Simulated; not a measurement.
**F-terminated Sn(111) slab, 1 bilayer: phonons and vibrational spectra**

Task: relax F-terminated Sn(111) slab, 1 bilayer, then find its harmonic phonons.

Program: an electronic-structure code. Level of theory: DFT PBE, scalar-relativistic, plane waves, PAW; PAW set soft_1. Results are calculated unless marked as measured.

## (1) Starting point

The cell holds 4 atoms: 2 F and 2 Sn. Its edges and angles: a = 4.589 Å, b = 4.589 Å, c = 17.837 Å, α = 90.0°, β = 90.0°, γ = 120.0°. Vacuum lies along c.

## (2) Relaxation, k-mesh 9×9×1, smearing width 0.01 eV

The cell and atoms are relaxed, since residual forces and stress would shift the frequencies.

The program solves this slab on a cell height of its own, 33.5 Å, in place of the one typed.

Input file input.yaml:

```yaml
crystal:
  lattice:
    - [4.58912, 0.0, 0.0]
    - [-2.29456, 3.9743, 0.0]
    - [0.0, 0.0, 17.83675]
  atoms:
    - { symbol: F, position: [0.0, 0.0, 0.364416] }
    - { symbol: F, position: [0.333333, 0.666667, 0.635584] }
    - { symbol: Sn, position: [0.0, 0.0, 0.473741] }
    - { symbol: Sn, position: [0.333333, 0.666667, 0.526259] }
  periodic: [true, true, false]
kpoints:
  mp_grid: { grid: [9, 9, 1] }
hamiltonian:
  xc: pbe
  pseudopotentials: { kind: paw, paw: { folder: soft_1 } }
scf:
  occupations: { method: gaussian, width: 0.01 }
output:
  forces: true
  stress: true
  eigenvalues: true
relax:
  adjacent_minimum: "off"
  f_tol: 0.005
  max_steps: 80
  cell: { stress_2d_tol: 0.02 }
```

Started as:

```sh
$ dft run input.yaml --threads 4 --pin off --max-ram 16384MiB --backend cpu --events-out ev --progress --plain --runs-dir out
```

Numbers of over 12 decimals in the logs are rounded to 6 here.

Log:

```text
Warning: crystal.periodic: the lattice vector that does not repeat stood 0.000° off the slab's normal, 17.837 Å along it as the deck builds it. The run solves the slab on a vector along the normal, 33.474 Å long, with every atom where it was (on the deck's vector they left 13.00 Å outside them, and the widest stretch free of ions among them is 1.95 Å). A fractional position that the run reports is one of the run's ce [...]
Warning: the atoms were moved onto the symmetric positions of the space group found under crystal.symmetry.tolerance 1.0e-5 (fractional; no operation is sought that the atoms, as they stand in a round, miss by more than twice it, and no atom is moved by as much as it), and the run uses the moved positions. Before a round's move an operation carried an atom to 2.29e-6 Å from where it should land, the largest such dist [...]
crystal.periodic: the lattice vector that does not repeat stood 0.000° off the slab's normal, 17.837 Å along it as the deck builds it. The run solves the slab on a vector along the normal, 33.474 Å long, with every atom where it was (on the deck's vector they left 13.00 Å outside them, and the widest stretch free of ions among them is 1.95 Å). A fractional position that the run reports is one of the run's cell, which [...]
Engine: dft, aarch64-unknown-linux-gnu
Pseudopotentials: kind: paw
Pseudopotential: F, paw, valence charge 7, recommended cutoff 420 eV (normal), soft_1/F.paw
Pseudopotential: Sn, paw, valence charge 14, recommended cutoff 420 eV (normal), soft_1/Sn.paw
Functional definition: PBE
  parameter kappa = 0.804
  parameter beta = 0.066725
  exchange = pbe_x(kappa = kappa, mu = beta*pi^2/3)
  correlation = pbe_c(beta = beta)
Crystal: 4 atoms, lattice volume = 610.508 Å³
Basis set: ecut = 420 eV, 11985 PW (Γ), exchange–correlation on 64×64×450 points (8 copies of the dense FFT grid, shifted against one another)
Bands: 26, of which v1, the nominal top of the filled ones, is band 21 counted from 1 (20 counted from 0)
Symmetry: 12 space group operations
Space group: P-3m1 (ITA 164), of the structure as read, at distance tolerance 8.5e-5 Å
k-points: 12 of 81
Non-local potential: F, projectors of the file, l = 0: 2, l = 1: 2, l = 2: 1
Non-local potential: Sn, projectors of the file, l = 0: 2, l = 1: 2, l = 2: 2, l = 3: 1
PAW form: soft (Blöchl's): semilocal exchange-correlation on the pseudo side does not see the compensation charge
PAW one-centre angular grid: F, 110 points (default); XC on 64 Gauss nodes
PAW one-centre angular grid: Sn, 590 points (default); XC on 64 Gauss nodes
Initial density: superposition of atomic densities (neutral atoms: chi_scale 0, normalization atom)
Initial wavefunctions: pseudopotential atomic-orbital guess
Functional: x = pbe(κ = 0.804, μ = 0.219515), c = pbe(β = 0.066725)
SCF iter   1: F=—  HF=-13666.958156 eV  |F-HF|=—  |Δ(HF+E_count)|=         —  Δρ=3.34e-2  dr2=7.60e0  ethr=3.10e-3  ⟨swp⟩=12.5  Hψ=2143  notcnv=0
preconditioner: auto → LDOS  [insulator: Δε(μ)=0.220 eV  Ē_g=10.004 eV  σ=0.010 eV  W_gap=0.57  n_scr=60 (ndim 8)  ℏωp=6.4 eV  f_vac=0.801  D(μ)=3.92/eV (n_scr^D=10)  ε∞_Penn≈1.4  β→1.0]
SCF iter   2: F=—  HF=-13665.081242 eV  |F-HF|=—  |Δ(HF+E_count)|=    1.88e0  Δρ=2.11e-2  dr2=1.47e0  ethr=3.10e-3  ⟨swp⟩=4.0  Hψ=912  notcnv=0  defer=10
SCF iter   3: F=—  HF=-13664.843276 eV  |F-HF|=—  |Δ(HF+E_count)|=   2.38e-1  Δρ=6.89e-3  dr2=2.66e-1  ethr=3.10e-3  ⟨swp⟩=3.8  Hψ=863  notcnv=0  defer=11
SCF iter   4: F=—  HF=-13664.780503 eV  |F-HF|=—  |Δ(HF+E_count)|=   6.28e-2  Δρ=1.26e-3  dr2=5.36e-3  ethr=6.34e-4  ⟨swp⟩=3.9  Hψ=778  notcnv=0  defer=11
SCF iter   5: F=—  HF=-13664.779505 eV  |F-HF|=—  |Δ(HF+E_count)|=   9.97e-4  Δρ=1.63e-4  dr2=7.72e-5  ethr=1.28e-5  ⟨swp⟩=3.9  Hψ=745  notcnv=0  defer=11
SCF iter   6: F=—  HF=-13664.779609 eV  |F-HF|=—  |Δ(HF+E_count)|=   1.04e-4  Δρ=9.87e-5  dr2=3.90e-5  ethr=1.84e-7  ⟨swp⟩=3.1  Hψ=715  notcnv=0  defer=11
SCF iter   7: F=—  HF=-13664.779612 eV  |F-HF|=—  |Δ(HF+E_count)|=   2.14e-6  Δρ=8.28e-6  dr2=3.26e-7  ethr=9.29e-8  ⟨swp⟩=3.1  Hψ=602  notcnv=0  defer=11
SCF iter   8: F=-13664.779612 eV  HF=-13664.779612 eV  |F-HF|=3.09e-7  |Δ(HF+E_count)|=   1.16e-8  Δρ=2.81e-6  dr2=3.04e-8  ethr=2.38e-10  ⟨swp⟩=23.8  Hψ=2307  notcnv=0
SCF 1 converged in 8 iterations: F = -13664.779612 eV  dr2 = 3.04e-8
  greatest PAW one-centre occupation: 0.992 electrons in one spin orbital (limit 2), on the Sn atom at site 3 (counted from 0), in its partial waves of l = 2
relax step   1: F+E_penalty+E_count = -13664.77961187 eV  Δ(F+E_penalty+E_count) = +0.000e0 eV  max|allowed force component| = 4.631e-1 eV/Å  Δτ_max = 0.0000 Å  P = +2.686 N/m  Ω = 610.508 Å³  fix = [c, alpha, beta]  reactions: c +0.000 N/m  (8 SCF iters, dr2 threshold 1.00e-7 eV, accepted)
Crystal: 4 atoms, lattice volume = 644.014 Å³
Basis set: ecut = 420 eV, 12597 PW (Γ), exchange–correlation on 64×64×450 points (8 copies of the dense FFT grid, shifted against one another)
Initial density: handed on by an earlier stage of this run
Initial wavefunctions: those handed on with the density
iter 1 solved again at ethr=9.42e-4 eV; its pass at ethr=3.10e-3 eV (dr2=3.95e-1 eV) is discarded
SCF iter   1: F=—  HF=-13665.044266 eV  |F-HF|=—  |Δ(HF+E_count)|=         —  Δρ=1.29e-2  dr2=3.94e-1  ethr=9.42e-4  ⟨swp⟩=2.0  Hψ=2669  notcnv=0
preconditioner: auto → LDOS  [metal: Δε(μ)=0.000 eV  Ē_g=17.304 eV  σ=0.010 eV  W_gap=0.00  n_scr=72 (ndim 8)  ℏωp=9.0 eV  f_vac=0.830  D(μ)=2.79/eV (n_scr^D=8)  β→1.0]
SCF iter   2: F=—  HF=-13664.998227 eV  |F-HF|=—  |Δ(HF+E_count)|=   4.60e-2  Δρ=5.47e-3  dr2=1.14e-1  ethr=9.39e-4  ⟨swp⟩=4.5  Hψ=756  notcnv=0  defer=1
SCF iter   3: F=—  HF=-13664.960749 eV  |F-HF|=—  |Δ(HF+E_count)|=   3.75e-2  Δρ=1.82e-3  dr2=1.37e-2  ethr=2.71e-4  ⟨swp⟩=3.6  Hψ=841  notcnv=0  defer=11
SCF iter   4: F=—  HF=-13664.957898 eV  |F-HF|=—  |Δ(HF+E_count)|=   2.85e-3  Δρ=3.39e-4  dr2=7.07e-4  ethr=3.27e-5  ⟨swp⟩=3.1  Hψ=677  notcnv=0  defer=11
SCF iter   5: F=—  HF=-13664.957969 eV  |F-HF|=—  |Δ(HF+E_count)|=   7.13e-5  Δρ=1.39e-4  dr2=9.50e-5  ethr=1.68e-6  ⟨swp⟩=3.6  Hψ=739  notcnv=0  defer=11
SCF iter   6: F=—  HF=-13664.958200 eV  |F-HF|=—  |Δ(HF+E_count)|=   2.31e-4  Δρ=2.79e-5  dr2=3.79e-6  ethr=2.26e-7  ⟨swp⟩=3.4  Hψ=669  notcnv=0  defer=11
iter 7 did not close the SCF: its close was put off until two iterations running show no level that it waits for move by more than its bar (scf_convergence_deferred on its scf_iter line)
[...]
SCF iter   6: F=-13665.087399 eV  HF=-13665.087398 eV  |F-HF|=1.08e-6  |Δ(HF+E_count)|=   6.13e-6  Δρ=6.73e-6  dr2=3.94e-7  ethr=9.52e-10  ⟨swp⟩=9.5  Hψ=2208  notcnv=0
SCF 3 converged in 6 iterations: F = -13665.087399 eV  dr2 = 3.94e-7
relax step   3: F+E_penalty+E_count = -13665.08739890 eV  Δ(F+E_penalty+E_count) = -1.292e-1 eV  max|allowed force component| = 1.631e-1 eV/Å  Δτ_max = 0.0189 Å  P = +0.510 N/m  Ω = 695.761 Å³  energy of the carried Pulay correction = -1.308e-2 eV  fix = [c, alpha, beta]  reactions: c +0.000 N/m  (6 SCF iters, dr2 threshold 4.00e-7 eV, accepted)
[...]
relax step   4: F+E_penalty+E_count = -13665.09550320 eV  Δ(F+E_penalty+E_count) = -8.104e-3 eV  max|allowed force component| = 4.964e-2 eV/Å  Δτ_max = 0.0212 Å  P = +0.088 N/m  Ω = 705.526 Å³  energy of the carried Pulay correction = -1.447e-2 eV  fix = [c, alpha, beta]  reactions: c +0.000 N/m  (6 SCF iters, dr2 threshold 4.00e-7 eV, accepted)
[...]
relax step   5: F+E_penalty+E_count = -13665.09557795 eV  Δ(F+E_penalty+E_count) = -7.475e-5 eV  max|allowed force component| = 3.819e-4 eV/Å  Δτ_max = 0.0053 Å  P = +0.002 N/m  Ω = 707.532 Å³  energy of the carried Pulay correction = -1.475e-2 eV  fix = [c, alpha, beta]  reactions: c +0.000 N/m  (5 SCF iters, dr2 threshold 1.54e-7 eV, accepted)
[...]
relax step   6: F+E_penalty+E_count = -13665.14487674 eV  Δ(F+E_penalty+E_count) = -4.930e-2 eV  max|allowed force component| = 5.812e-3 eV/Å  Δτ_max = 0.0000 Å  P = +0.475 N/m  Ω = 707.532 Å³  fix = [c, alpha, beta]  reactions: c +0.000 N/m  stress off target by 4.75e-1 N/m on what of the cell is left free  SCF on the basis re-selected at this cell (its energy is not comparable with the rows above)  (9 SCF iters)
[...]
relax step   7: F+E_penalty+E_count = -13665.15136760 eV  Δ(F+E_penalty+E_count) = -6.491e-3 eV  max|allowed force component| = 5.381e-4 eV/Å  Δτ_max = 0.0106 Å  P = +0.146 N/m  Ω = 722.959 Å³  energy of the carried Pulay correction = -2.354e-3 eV  fix = [c, alpha, beta]  reactions: c +0.000 N/m  (6 SCF iters, dr2 threshold 2.57e-7 eV, accepted)
[...]
relax step   8: F+E_penalty+E_count = -13665.15060552 eV  Δ(F+E_penalty+E_count) = +7.621e-4 eV  max|allowed force component| = 4.366e-4 eV/Å  Δτ_max = 0.0064 Å  P = -0.038 N/m  Ω = 732.490 Å³  energy of the carried Pulay correction = -4.068e-3 eV  fix = [c, alpha, beta]  reactions: c -0.000 N/m  (7 SCF iters, dr2 threshold 2.44e-8 eV, accepted)
[...]
relax step   9: F+E_penalty+E_count = -13665.15104476 eV  Δ(F+E_penalty+E_count) = -4.392e-4 eV  max|allowed force component| = 7.625e-5 eV/Å  Δτ_max = 0.0013 Å  P = -0.001 N/m  Ω = 730.535 Å³  energy of the carried Pulay correction = -3.699e-3 eV  fix = [c, alpha, beta]  reactions: c -0.000 N/m  (6 SCF iters, dr2 threshold 1.60e-9 eV, accepted)
iter 1 solved again at ethr=4.86e-7 eV; its pass at ethr=3.10e-3 eV (dr2=2.04e-4 eV) is discarded
SCF iter   1: F=—  HF=-13665.154395 eV  |F-HF|=—  |Δ(HF+E_count)|=         —  Δρ=8.05e-5  dr2=6.52e-6  ethr=4.86e-7  ⟨swp⟩=5.0  Hψ=3592  notcnv=0
preconditioner: auto → LDOS  [metal: Δε(μ)=0.000 eV  Ē_g=7.854 eV  σ=0.010 eV  W_gap=0.00  n_scr=72 (ndim 8)  ℏωp=5.8 eV  f_vac=0.832  D(μ)=2.79/eV (n_scr^D=8)  β→1.0]
SCF iter   2: F=—  HF=-13665.155190 eV  |F-HF|=—  |Δ(HF+E_count)|=   7.95e-4  Δρ=4.21e-5  dr2=6.75e-6  ethr=1.55e-8  ⟨swp⟩=3.0  Hψ=765  notcnv=0
SCF iter   3: F=—  HF=-13665.155178 eV  |F-HF|=—  |Δ(HF+E_count)|=   1.21e-5  Δρ=8.89e-6  dr2=2.03e-7  ethr=1.55e-8  ⟨swp⟩=2.3  Hψ=585  notcnv=0
SCF iter   4: F=—  HF=-13665.155110 eV  |F-HF|=—  |Δ(HF+E_count)|=   6.88e-5  Δρ=2.23e-6  dr2=2.53e-8  ethr=4.84e-10  ⟨swp⟩=3.2  Hψ=707  notcnv=0
SCF iter   5: F=—  HF=-13665.155110 eV  |F-HF|=—  |Δ(HF+E_count)|=   5.31e-7  Δρ=4.99e-7  dr2=2.61e-9  ethr=6.02e-11  ⟨swp⟩=3.5  Hψ=684  notcnv=0
SCF iter   6: F=—  HF=-13665.155110 eV  |F-HF|=—  |Δ(HF+E_count)|=   1.04e-7  Δρ=1.84e-7  dr2=1.48e-10  ethr=6.21e-12  ⟨swp⟩=3.5  Hψ=694  notcnv=0
SCF iter   7: F=—  HF=-13665.155110 eV  |F-HF|=—  |Δ(HF+E_count)|=   7.58e-9  Δρ=3.96e-8  dr2=8.25e-12  ethr=1.00e-12  ⟨swp⟩=2.3  Hψ=486  notcnv=0
SCF iter   8: F=-13665.155110 eV  HF=-13665.155110 eV  |F-HF|=6.18e-11  |Δ(HF+E_count)|=  3.07e-10  Δρ=8.48e-9  dr2=3.27e-13  ethr=1.00e-12  ⟨swp⟩=10.8  Hψ=2044  notcnv=0
SCF 10 converged in 8 iterations: F = -13665.155110 eV  dr2 = 3.27e-13
relax step  10: F+E_penalty+E_count = -13665.15511015 eV  Δ(F+E_penalty+E_count) = -4.065e-3 eV  max|allowed force component| = 6.232e-4 eV/Å  Δτ_max = 0.0000 Å  P = +0.017 N/m  Ω = 730.535 Å³  fix = [c, alpha, beta]  reactions: c +0.000 N/m  stress off target by 1.74e-2 N/m on what of the cell is left free  SCF on the basis re-selected at this cell (its energy is not comparable with the rows above)  (8 SCF iters)
basis re-selected at this cell: Δ(F+E_penalty+E_count) = -4.065e-3 eV, ΔP = +0.018 N/m vs the last step (what re-selecting the basis moved, of the pressure what is left beyond the Pulay correction that the steps carried, after the strain that the cell walked since its last selection, with what the two solves' SCF thresholds leave and, on support functions, any second-order correction that the steps lacked; it is no m [...]
SCF converged after 8 iterations
Free energy (F): -13665.155110 eV
Harris-Foulkes:  -13665.155110 eV  (|F-HF|=6.18e-11)
Internal energy: -13665.154971 eV  (E = F + TS)
E sigma→0 (E₀):  -13665.155040 eV
Entropy (-TS):   -0.000139 eV (-0.035 meV/atom)
Fermi energy:    -6.906741 eV
--- Per-component energies (eV) ---
  E_band       = -871.949712
  E_kinetic    = 726.937901
  E_local      = -54390.893240  (includes V_loc(G=0)·N_el)
  E_nonlocal   = 463.758788
  E_hartree    = 26737.685389
  E_xc         = -402.822163
  E_vxc        = -353.942593  (∫ρ·V_xc dr)
  E_paw        = -9149.008439  (= ΣΔE_a)
  E_vpaw       = -793.183298  (= ΣTr[D̂ρ^β])
  E_aug_tail   = 0.001981  (compensation charges beyond the density's cutoff)
  E_ewald      = 22349.184814
  E_smearing   = -0.000139  (= −TS)
  E_closure    = 0.000000  (closes the sum)
  Σ components = -13665.155110   (vs F -13665.155110, Δ=0.00e0)
--- Forces (eV/Å), atoms counted from 1 ---
  atom   1  F      0.00000000    -0.00000000    -0.00062319
  atom   2  F      0.00000000     0.00000000     0.00062319
  atom   3  Sn     0.00000000    -0.00000000     0.00055132
  atom   4  Sn     0.00000000     0.00000000    -0.00055132
  max |Σ_I F_I| component: 0.00e0 eV/Å
--- 2D stress c σ (N/m, compression-positive) ---
        0.017420      -0.000000       0.000000
       -0.000000       0.017420       0.000000
        0.000000       0.000000       0.000000
  P = ½ c Tr σ = 0.0174 N/m
--- Band table (eV; the first three rows and the last of 12) ---
  k-point 0: bands = [... 17 lower, -10.1949, -10.1949, -7.7506, -6.9067, -6.9067, -5.0206, -3.5526, -3.5526, ... 1 higher]
  k-point 1: bands = [... 17 lower, -10.1934, -10.1794, -8.4110, -7.0453, -6.2450, -4.9149, -3.5613, -3.2267, ... 1 higher]
  k-point 2: bands = [... 17 lower, -10.1910, -10.1423, -9.1346, -7.3270, -5.6830, -4.6580, -3.1187, -2.3989, ... 1 higher]
  k-point 11: bands = [... 17 lower, -10.2154, -9.9183, -9.9183, -8.4350, -3.1412, -3.1412, -2.8087, -2.8087, ... 1 higher]
--- Relaxed structure (8 steps of the walk, 8 accepted, 2 SCFs on fresh bases) ---
  F+E_penalty+E_count = -13665.15511015 eV   max|allowed force component| = 6.232e-4 eV/Å   (the final SCF, on the basis selected at the relaxed cell)
  cell:  # Å, volume = 730.5347 Å³
    - [5.020009, 0, 0]
    - [-2.510004, 4.347455, 0]
    - [0, 0, 33.473511648]
  atoms:
    - { symbol: F, position: [-1.0786544906891236e-17, -6.476300094654094e-17, 0.199869] }
    - { symbol: F, position: [0.333333, 0.666667, 0.332993] }
    - { symbol: Sn, position: [-1.0890778660586288e-17, -6.476300094654094e-17, 0.258510] }
    - { symbol: Sn, position: [0.333333, 0.666667, 0.274352] }
```

Run time: 44 s. Hardware: 4 threads of Arm Neoverse V1, shared host; peak memory 1.1 GiB.

Step by step:

```
step  energy less that of the first step (eV)  largest force component (eV/Å)  volume (Å³)
   1                                   0.0000                          0.4631       610.51
   2                                  -0.1786                          0.1890       644.01
   3                                  -0.3078                          0.1631       695.76
   4                                  -0.3159                          0.0496       705.53
   5                                  -0.3160                          0.0004       707.53
  6*                                  -0.3653                          0.0058       707.53
   7                                  -0.3718                          0.0005       722.96
   8                                  -0.3710                          0.0004       732.49
   9                                  -0.3714                          0.0001       730.53
 10*                                  -0.3755                          0.0006       730.53
```

Relaxation steps marked * repeat the geometry before them on a plane-wave basis chosen anew for their cell, so energy and pressure can jump there.

The run keeps the 12 symmetry operations that it works with, so distortions that break them were not tested.

```
cell as run  before  after  change
      a (Å)   4.589  5.020  +9.4 %
      b (Å)   4.589  5.020  +9.4 %
```

The atoms that moved most (Å, along periodic axes as changes of fractional coordinates times the final cell, across vacuum about the mean position):

```
atom     dx     dy      dz  length
 Sn3  0.000  0.000   0.203   0.203
 Sn4  0.000  0.000  -0.203   0.203
  F2  0.000  0.000  -0.190   0.190
  F1  0.000  0.000   0.190   0.190
```

Final coordinates:

```xyz
4
Lattice="5.0200 0.0000 0.0000 -2.5100 4.3475 0.0000 0.0000 0.0000 33.4735" Properties=species:S:1:pos:R:3
F     0.0000    0.0000    6.6903
F     0.0000    2.8983   11.1464
Sn    0.0000    0.0000    8.6532
Sn    0.0000    2.8983    9.1835
```

Numbers from this step:

```yaml
gap_on_the_k_mesh: 0 eV
area_per_atom: 5.456 Å²
```

The relaxation ends with a largest force component of 6.2e-4 eV/Å.

## (3) Bringing the structure to rest, k-mesh 12×12×1, smearing width 0.1 eV

The relaxation is repeated from its end, on the mesh and smearing that suit the cell and gap now reached.

input.yaml, the sections that differ from step 2:

```yaml
crystal:
  lattice:
    - [5.020008699, 0.0, 0.0]
    - [-2.5100043495, 4.3474550606, 0.0]
    - [0.0, 0.0, 33.473511648]
  atoms:
    - { symbol: F, position: [0.0, 0.0, 0.1998687115] }
    - { symbol: F, position: [0.3333333333, 0.6666666667, 0.3329929192] }
    - { symbol: Sn, position: [0.0, 0.0, 0.2585099519] }
    - { symbol: Sn, position: [0.3333333333, 0.6666666667, 0.2743516787] }
  periodic: [true, true, false]
kpoints:
  mp_grid: { grid: [12, 12, 1] }
scf:
  occupations: { method: gaussian, width: 0.1 }
output:
  forces: true
  stress: true
  eigenvalues: true
  write_density: true
  write_potential: true
  elf: true
  volumetric_format: npy
# hamiltonian, relax: as in step 2
```

Log:

```text
[...]
Crystal: 4 atoms, lattice volume = 730.535 Å³
Basis set: ecut = 420 eV, 14361 PW (Γ), exchange–correlation on 72×72×450 points (8 copies of the dense FFT grid, shifted against one another)
Bands: 26, of which v1, the nominal top of the filled ones, is band 21 counted from 1 (20 counted from 0)
Symmetry: 12 space group operations
[...]
k-points: 19 of 144
[...]
--- Relaxed structure (1 steps of the walk, 1 accepted, 1 SCFs on fresh bases) ---
[...]
cell:  # Å, volume = 730.5347 Å³
    - [5.020009, 0.0, 0.0]
    - [-2.510004, 4.347455, 0.0]
    - [0.0, 0.0, 33.473511648]
  atoms:
    - { symbol: F, position: [9.251858539620026e-18, -5.0885221963063406e-17, 0.199868711475] }
    - { symbol: F, position: [0.333333, 0.666667, 0.332992919175] }
[...]
- { symbol: Sn, position: [0.333333, 0.666667, 0.274351678725] }
[key lines of the parts left out:]
SCF converged after 10 iterations
Free energy (F): -13665.156936 eV
Fermi energy:    -6.876196 eV
P = ½ c Tr σ = 0.0100 N/m
```

It took 21 s on 4 threads; peak memory 1.2 GiB; 83 s of CPU time.

Little changed from the start: no atom moved by 0.005 Å and no cell edge by 0.1 %.

(Part 1 of 3 ends here.)

[Logs are printed without paths, hosts, clocks, repeated set-up lines and the standing remarks that a program may print on its own settings, such as how far it seeks lower states.]

[Hosts, paths, dates, database ids (printed as entryN), source tags and the programs' standing remarks are cut or masked in the printed files.]
